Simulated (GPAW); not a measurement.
Entries from a set of simulations; values are calculated unless marked as measured.

### Work function of Cl-GeGe-Cl chair monolayer at several levels

The cell holds 4 atoms: 2 Cl and 2 Ge. Its edges and angles: a = 4.227 Å, b = 4.227 Å, c = 21.061 Å, α = 90.0°, β = 90.0°, γ = 120.0°. Vacuum lies along c.

| Quantity | Value |
| --- | --- |
| method | GPAW, PAW setups; slab in vacuum (and 2 further levels or steps) |
| program | GPAW 26.7.0 |
| settings of one run | mode pw, cutoff 400 eV, PBE, k mesh (9, 9), fermi-dirac smearing, smearing width 0.05 eV, nbands 200, dipole on, probe 5.8 Å, vac 8 Å |
| cost | 10 runs, 9.5 min in all on 1 thread of Intel Xeon Platinum 8488C (Sapphire Rapids), shared host (the runs of this entry) |
| notes | A level lies at the Fermi level, so the layer came out without a gap at this level of theory, however far the next level lies. The layer’s cell and atoms come from the relaxation; spin-orbit coupling and temperature are left out. |
| work function, both faces | 6.23 eV |
| dipole along the normal | 0.0016 e Å, near the numerical noise |

With plane waves and PBE the work function is 6.23 eV on the upper face and 6.24 eV on the lower. Over the sound runs of the table the upper face's work function spans 5.862 (lcao) to 6.610 eV (vdW-DF2).

[Hosts, paths, dates, database ids (printed as entryN), source tags and the programs' standing remarks are cut or masked in the printed files.]
